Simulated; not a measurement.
**Si2MoN4 (MoSi2N4 type monolayer): band gap by G0W0 on PBEsol**

Aim: the quasiparticle gap of Si2MoN4 (MoSi2N4 type monolayer), starting from PBEsol.

Calculated with an electronic-structure code; PBEsol, then G0W0 on it, plane waves, PAW.

Report form: the programs' logs are mostly left out.

### Step 1. Starting point

The cell holds 7 atoms: 1 Mo, 4 N and 2 Si. Cell: a = 2.910 Å, b = 2.910 Å, c = 41.200 Å, α = 90.0°, β = 90.0°, γ = 120.0°. Vacuum lies along c.

As a file:

```xyz
7
Lattice="2.9100 0.0000 0.0000 -1.4550 2.5201 0.0000 0.0000 0.0000 41.2000" Properties=species:S:1:pos:R:3
Mo    0.0000    0.0000   20.6000
N     0.0000    1.6801   21.8500
N     0.0000    1.6801   19.3500
Si    0.0000    1.6801   23.6000
Si    0.0000    1.6801   17.6000
N     1.4550    0.8400   24.1000
N     1.4550    0.8400   17.1000
```

The start is a generated structure, not a measured one. At the settings of the band run the largest force is still 0.09 eV/Å. The default PAW set here is soft_2. Its files were made with PBE. The Coulomb interaction is cut off across the vacuum.

### Step 2. Relaxation

The structure is relaxed first.

This step: DFT, PBEsol-D3(BJ), plane waves, PAW.

input.yaml

```yaml
crystal:
  lattice:
    - [2.91, 0.0, 0.0]
    - [-1.455, 2.520133925, 0.0]
    - [0.0, 0.0, 41.2]
  atoms:
    - { symbol: Mo, position: [0.0, 0.0, 0.5] }
    - { symbol: "N", position: [0.3333333333, 0.6666666667, 0.5303398058] }
    - { symbol: "N", position: [0.3333333333, 0.6666666667, 0.4696601942] }
    - { symbol: Si, position: [0.3333333333, 0.6666666667, 0.572815534] }
    - { symbol: Si, position: [0.3333333333, 0.6666666667, 0.427184466] }
    - { symbol: "N", position: [0.6666666667, 0.3333333333, 0.5849514563] }
    - { symbol: "N", position: [0.6666666667, 0.3333333333, 0.4150485437] }
  periodic: [true, true, false]
kpoints:
  mp_grid: { grid: [9, 9, 1] }
hamiltonian:
  xc: pbesol
  dispersion: d3bj
scf:
  occupations: { method: fermi_dirac, width: 0.02 }
relax:
  f_tol: 0.01
  max_steps: 100
  cell: {}
```

The run is started by

```sh
> dft run input.yaml --threads 4 --pin off --max-ram 17510MiB --backend cpu --events-out ev --progress --plain --runs-dir out
```

Wall time 23 s (4 threads of Arm Neoverse V1, shared host); peak memory 0.58 GiB.

Step by step:

| step | energy less that of the first step (eV) | largest force component (eV/Å) | volume (Å³) |
| --- | --- | --- | --- |
| 1 | 0.0000 | 0.3460 | 302.14 |
| 2 | -0.0587 | 0.2875 | 297.54 |
| 3 | -0.0661 | 0.0429 | 295.17 |
| 4 | -0.0662 | 0.0234 | 295.61 |
| 5 | -0.0662 | 0.0081 | 295.64 |
| 6* | -0.0619 | 0.0083 | 295.64 |
| 7 | -0.0620 | 0.0000 | 295.53 |
| 8* | -0.0620 | 0.0001 | 295.53 |

Relaxation steps marked * repeat the geometry before them on a plane-wave basis chosen anew for their cell, so energy and pressure can jump there.

The run keeps the 12 symmetry operations that it works with, so distortions that break them were not tested.

| cell as run | before | after | change |
| --- | --- | --- | --- |
| a (Å) | 2.910 | 2.878 | -1.1 % |
| b (Å) | 2.910 | 2.878 | -1.1 % |

The atoms that moved most (Å, along periodic axes as changes of fractional coordinates times the final cell, across vacuum about the mean position):

| atom | dx | dy | dz | length |
| --- | --- | --- | --- | --- |
| Si4 | 0.000 | 0.000 | -0.031 | 0.031 |
| Si5 | 0.000 | 0.000 | 0.031 | 0.031 |
| N6 | 0.000 | 0.000 | -0.019 | 0.019 |
| N7 | 0.000 | 0.000 | 0.019 | 0.019 |
| N2 | 0.000 | 0.000 | -0.016 | 0.016 |
| N3 | 0.000 | 0.000 | 0.016 | 0.016 |

### Step 3. Bands along the symmetry lines

Levels along a band path and on the mesh show where this functional puts the band edges.

This step: DFT, PBEsol, plane waves, PAW.

The cell differs from the one that the last finished run ended in (c 41.200 → 37.100 Å).

input.yaml

```yaml
crystal:
  lattice:
    - [2.8779880095, 0.0, 0.0]
    - [-1.4389940048, 2.492410728, 0.0]
    - [0.0, 0.0, 37.1]
  atoms:
    - { symbol: Mo, position: [0.0, 0.0, 0.5] }
    - { symbol: "N", position: [0.3333333333, 0.6666666667, 0.5332616174] }
    - { symbol: "N", position: [0.3333333333, 0.6666666667, 0.4667383826] }
    - { symbol: Si, position: [0.3333333333, 0.6666666667, 0.5800330166] }
    - { symbol: Si, position: [0.3333333333, 0.6666666667, 0.4199669834] }
    - { symbol: "N", position: [0.6666666667, 0.3333333333, 0.593829207] }
    - { symbol: "N", position: [0.6666666667, 0.3333333333, 0.406170793] }
  periodic: [true, true, false]
kpoints:
  mp_grid: { grid: [9, 9, 1] }
  band_path:
    path:
      - [0, 0, 0]
      - [0.5, 0, 0]
      - [0.3333333333333, 0.3333333333333, 0]
      - [0, 0, 0]
    npoints: 10
hamiltonian:
  xc: pbesol
scf:
  occupations: { method: fermi_dirac, width: 0.02 }
  n_extra_bands: 6
output:
  eigenvalues: true
  forces: true
  stress: true
  write_density: true
  write_potential: true
  elf: true
  volumetric_format: npy
```

Elapsed: 7.8 s, on 4 threads; peak memory 0.57 GiB.

This step gave:

```yaml
filled_bands: 21
gap: 1.780 eV
valence_top_at: Γ
conduction_bottom_at: K
least_direct_gap: 2.145 eV
cell_height: 37.1 Å
thickness_between_outer_atoms: 6.962 Å
ionisation_potential_top_face: 5.415 eV
electron_affinity_top_face: 3.635 eV
```

Over mesh and path the gap is 1.780 eV, from k = Γ to k = (0.333, 0.333, 0.000). The least direct gap found is 2.145 eV, at k = (0.333, 0.333, 0.000). The program's warnings for this run: xc potential rough in thin density.

The electronic bands at the labelled points (eV, zero at the top of the highest nominally filled band):

| point | band 18 | band 19 | band 20 | band 21 | band 22 | band 23 | band 24 | band 25 |
| --- | --- | --- | --- | --- | --- | --- | --- | --- |
| Γ | -2.65 | -2.65 | -2.39 | 0.00 | 2.86 | 2.86 | 3.16 | 3.16 |
| halfway | -3.41 | -3.05 | -2.33 | -1.17 | 2.76 | 2.81 | 3.43 | 4.38 |
| M | -2.81 | -2.03 | -1.98 | -1.07 | 2.34 | 2.85 | 3.21 | 3.57 |
| halfway | -3.23 | -2.49 | -2.12 | -0.77 | 2.50 | 3.62 | 3.91 | 4.26 |
| K | -3.11 | -2.66 | -2.29 | -0.37 | 1.78 | 4.20 | 5.03 | 5.17 |
| halfway | -2.97 | -2.77 | -2.36 | -1.36 | 2.78 | 3.02 | 3.59 | 4.63 |
| Γ | -2.65 | -2.65 | -2.39 | 0.00 | 2.86 | 2.86 | 3.16 | 3.16 |

Valence density in the ca plane at fractional y = 0.667, with atoms of N and Si within 0.2 Å of it. It is the smooth field of the valence electrons, not physical close to the nuclei.

Ten steps, logarithmic in the rise over the least value, from '0' (0.0 e/Å³) to '9' (3.5 e/Å³), each cell a mean:
```
00000000000135665433445776543335665421000000
00000000000135665433445776543335665421000000
00000000000135665445566666665445665421000000
00000000000124554567887556887654554310000000
00000000000124433579998557999864344310000000
00000000000124433579998557999863344310000000
00000000000124554567887556888654554310000000
00000000000135665445666666665445665320000000
```
Columns run along c (16.0 Å, from fractional 0.27 to 0.70 of the cell), rows up along a (2.9 Å). Atoms in or near the plane, at fractional coordinates: N at (0.53, 0.33), N at (0.47, 0.33), Si at (0.58, 0.33), Si at (0.42, 0.33).

Electrostatic potential energy in the ca plane at fractional y = 0.667, with atoms of N and Si within 0.2 Å of it. With pseudopotentials it is smooth inside the atoms' cores, unlike the true potential.

Ten even steps from '0' (-64 eV) to '9' (0 eV), each cell a mean:
```
99999999999999999999988889999865579999888899
99999999999999999999988889999864579999988899
99999999999999999999987778998876788998877899
99999999999999999999873247854788875577523689
99999999999999999999850015610388850046100379
99999999999999999999840015500388840046100379
99999999999999999999863137754688874477412589
99999999999999999999987678998877788898767899
```
Columns run along c (16.0 Å, from fractional 0.20 to 0.63 of the cell; values clipped at the 3rd and 97th percentile), rows up along a (2.9 Å). Atoms in or near the plane, at fractional coordinates: N at (0.53, 0.33), N at (0.47, 0.33), Si at (0.58, 0.33), Si at (0.42, 0.33).

### Step 4. G0W0 on the 6×6×1 mesh

G0W0 replaces the xc potential by a self-energy built once from the orbitals of the start. Levels are corrected in the window of bands that the input names, at points of the mesh.

This step: G0W0 on PBEsol, plane waves, PAW.

input.yaml, the sections that differ from step 3:

```yaml
kpoints:
  mp_grid: { grid: [6, 6, 1] }
scf:
  occupations: { method: fixed }
  convergence: { dr2_threshold: 1.0e-10 }
gw:
  n_empty_bands: 182
  ecut_chi: 45.0
  qp_bands: [v2, c2]
  qp_kpoints: band_edges
  screening: { model: contour_deformation }
# crystal, hamiltonian: as in step 3
# output: removed
```

Run time: 57 s. Hardware: 4 threads; peak memory 1.5 GiB.

This step gave:

```yaml
bands_summed: 203
plane_waves_in_the_screening_matrix: 203
q_points_in_the_mesh: 36
g0w0_gap_over_the_corrected_points: 2.704 eV
k_of_the_valence_top: 0, 0, 0
k_of_the_conduction_bottom: 0.3333, 0.3333, 0
starting_gap_on_the_mesh: 1.779 eV
z_at_the_valence_top: 0.7643
z_at_the_conduction_bottom: 0.7601
least_direct_g0w0_gap_over_the_corrected_points: 3.001 eV
```

Over 6 of 7 irreducible mesh points the G0W0 gap is 2.704 eV, from k = Γ to k = (0.333, 0.333, 0.000). The PBEsol gap of this run on the mesh is 1.779 eV. The two states that bound the G0W0 gap lie that far apart at the start, so the correction of the gap is 2.704 − 1.779 = +0.925 eV. The start of this run differs from the step before in mesh (9×9×1 and 6×6×1).

Labels follow the order of the start: v1 is the top filled band, c1 the lowest empty one; levels that stay degenerate share a row, the window can cut a multiplet, doubted levels are not marked in this list, bands outside the window were not corrected, and the list may be a part of the corrected levels. Levels before and after the correction, in eV, zero at the valence-band top of each column:

|  | conduction bottom | valence top |
| --- | --- | --- |
| Kohn-Sham | 1.78 | 0.00 |
| G0W0 | 2.70 | 0.00 |

|  | level | occupation | energy (eV) |
| --- | --- | --- | --- |
| Kohn-Sham | Γ v2 | 2 | -2.387 |
| Kohn-Sham | Γ v1 | 2 | 0.000 |
| Kohn-Sham | Γ c1-c2 | 0 | 2.861 |
| Kohn-Sham | (0.333 0.333 0) v2 | 2 | -2.283 |
| Kohn-Sham | (0.333 0.333 0) v1 | 2 | -0.363 |
| Kohn-Sham | (0.333 0.333 0) c1 | 0 | 1.779 |
| Kohn-Sham | (0.333 0.333 0) c2 | 0 | 4.201 |
| G0W0 | Γ v2 | 2 | -2.985 |
| G0W0 | Γ v1 | 2 | 0.000 |
| G0W0 | Γ c1-c2 | 0 | 3.820 |
| G0W0 | (0.333 0.333 0) v2 | 2 | -3.006 |
| G0W0 | (0.333 0.333 0) v1 | 2 | -0.298 |
| G0W0 | (0.333 0.333 0) c1 | 0 | 2.704 |
| G0W0 | (0.333 0.333 0) c2 | 0 | 5.156 |

The parts of the quasiparticle energy for the two states that bound the G0W0 gap, in eV on the run's own scale (QP = start + Σx + Σc − Vxc, with Σc at the quasiparticle energy):

| edge | k | band | start | Σx | Σc | Vxc | Z | QP |
| --- | --- | --- | --- | --- | --- | --- | --- | --- |
| valence top | Γ | 21 | −5.418 | −20.966 | 1.430 | −19.939 | 0.764 | −5.015 |
| conduction bottom | (0.333, 0.333, 0.000) | 22 | −3.639 | −17.142 | −3.105 | −21.574 | 0.760 | −2.312 |

### Step 5. Spin-orbit coupling in PBEsol

This run has two-component orbitals with spin-orbit coupling.

This step: DFT, PBEsol with spin-orbit coupling, plane waves, PAW.

input.yaml, the sections that differ from step 4:

```yaml
kpoints:
  mp_grid: { grid: [9, 9, 1] }
  band_path:
    path: [[0.0, 0.0, 0.0], [0.5, 0.0, 0.0], [0.3333333333, 0.3333333333, 0.0]]
    npoints: 1
scf:
  occupations: { method: fixed }
  n_extra_bands: 12
magnetization:
  noncollinear: true
  spin_orbit: true
output:
  eigenvalues: true
  forces: true
  stress: true
  write_density: true
  write_potential: true
  elf: true
  volumetric_format: npy
# crystal, hamiltonian: as in step 4
# gw: removed
```

Elapsed: 37 s, on 4 threads; peak memory 1.6 GiB.

Numbers from this step:

- gap: 1.777 eV
- valence top at: Γ
- conduction bottom at: K
- least direct gap: 2.078 eV
- cell height: 37.1 Å
- thickness between outer atoms: 6.962 Å
- ionisation potential (top face): 5.415 eV
- electron affinity (top face): 3.638 eV

Over mesh and listed points the gap is 1.777 eV, from k = Γ to k = (0.333, 0.333, 0.000). The least direct gap found is 2.078 eV, at k = (0.333, 0.333, 0.000). PBEsol+SOC against PBEsol: 1.777 − 1.780 = −0.003 eV, with the same mesh, set of files (read in its fully relativistic form for the spin-orbit run) and cutoff, and both edges at the same k points. The spin-orbit run sees mesh and listed points alone, so its gap is an upper bound: the coupling can move an edge off these points, the more so as this crystal has no centre of inversion, and the change over the zone, its sign included where it is small, is not known. The program's warnings for this run: xc potential rough in thin density.

### Step 6. Side by side

Each gap is the least one over the points named; times are wall times on shared hosts, not benchmarks. A G0W0 time includes the run's own self-consistent start. Runs with listed points see these and the mesh alone, so an edge that moves elsewhere is missed. Rows marked * are further runs, not shown as steps, whose inputs differ from the G0W0 step on the same start in the columns given; solver thresholds can differ too. Rows marked ? have an edge level that the program doubts.

| level | mesh | files, cutoff | bands summed, screening | points | gap (eV) | valence top | conduction bottom | least direct gap (eV) | time |
| --- | --- | --- | --- | --- | --- | --- | --- | --- | --- |
| PBEsol | 9×9×1 | soft_2 PAW, 420 eV | - | mesh and path | 1.780 | Γ | (0.333, 0.333, 0.000) | 2.145 | 7.8 s |
| PBEsol+SOC | 9×9×1 | soft_2 PAW, 420 eV | - | mesh and listed points | 1.777 | Γ | (0.333, 0.333, 0.000) | 2.078 | 37 s |
| G0W0@PBEsol*? | 6×6×1 | soft_2 PAW, 420 eV | 96, 25 eV | 6 of 7 irreducible mesh points | 2.720 | Γ | (0.333, 0.333, 0.000) | 2.988 | 22 s |
| G0W0@PBEsol | 6×6×1 | soft_2 PAW, 420 eV | 203, 45 eV | 6 of 7 irreducible mesh points | 2.704 | Γ | (0.333, 0.333, 0.000) | 3.001 | 57 s |

### Step 7. Outcome

```json
{"PBEsol gap over mesh and path": "1.780 eV, from k = Γ to k = (0.333, 0.333, 0.000)", "G0W0@PBEsol gap over 6 of 7 irreducible mesh points": "2.704 eV, from k = Γ to k = (0.333, 0.333, 0.000)", "PBEsol+SOC gap over mesh and listed points": "1.777 eV", "GW settings": "6×6×1 mesh, 182 empty bands, screening to 45 eV", "known limits": "finite bands, screening cutoff and k mesh; no spin-orbit coupling in G0W0; screening cutoff under 40 eV in some runs"}
```

In words: Over 6 of 7 irreducible mesh points the G0W0 gap is 2.704 eV, from k = Γ to k = (0.333, 0.333, 0.000). The PBEsol gap of this run on the mesh is 1.779 eV. The two states that bound the G0W0 gap lie that far apart at the start, so the correction of the gap is 2.704 − 1.779 = +0.925 eV. The valence state moves by −5.015 − (−5.418) = +0.403 eV and the conduction state by −2.312 − (−3.639) = +1.327 eV, on the run's own scale; how far single levels stand from their limit in bands is not shown. Both edges that PBEsol shows over mesh and path lie at k points where levels were corrected. Levels at other points were not corrected, so a lower G0W0 gap elsewhere in the zone is not ruled out. From 96 bands and 25 eV to 203 bands and 45 eV the gap moves by 2.704 − 2.720 = −0.016 eV; bands and screening cutoff rise together, so their parts are not told apart. Two runs can't test a law of convergence, so the limit is not known. PBEsol+SOC against PBEsol: 1.777 − 1.780 = −0.003 eV, with the same mesh, set of files (read in its fully relativistic form for the spin-orbit run) and cutoff, and both edges at the same k points. The spin-orbit run sees mesh and listed points alone, so its gap is an upper bound: the coupling can move an edge off these points, the more so as this crystal has no centre of inversion, and the change over the zone, its sign included where it is small, is not known. What spin-orbit coupling does to the G0W0 levels was not computed, so no sum with the G0W0 gap is formed. The G0W0 runs are scalar-relativistic. No pair of G0W0 runs that differ in the mesh alone is shown (6×6×1 is a supercell whose nearest images lie 17 Å apart), so the error from the mesh is not known here. G0W0 is shown with one set of atomic data (soft_2 PAW), so the error from the files is not known here. A screening cutoff under 40 eV is crude: G0W0@PBEsol with 96 bands at 25 eV.

[Paths, hosts, dates, memory and timing lines, banners, echoed tables and standing remarks are left out of the program output.]

[Logs are printed without paths, hosts, clocks, repeated set-up lines and the standing remarks that a program may print on its own settings, such as how far it seeks lower states.]

[Runs of the session that timed out or met a known fault of the program may be left out.]

[Cells called generated may have been cut or substituted from an entry of the Crystallography Open Database or the Materials Project.]

[Hosts, paths, dates, database ids (printed as entryN), source tags and the programs' standing remarks are cut or masked in the printed files.]
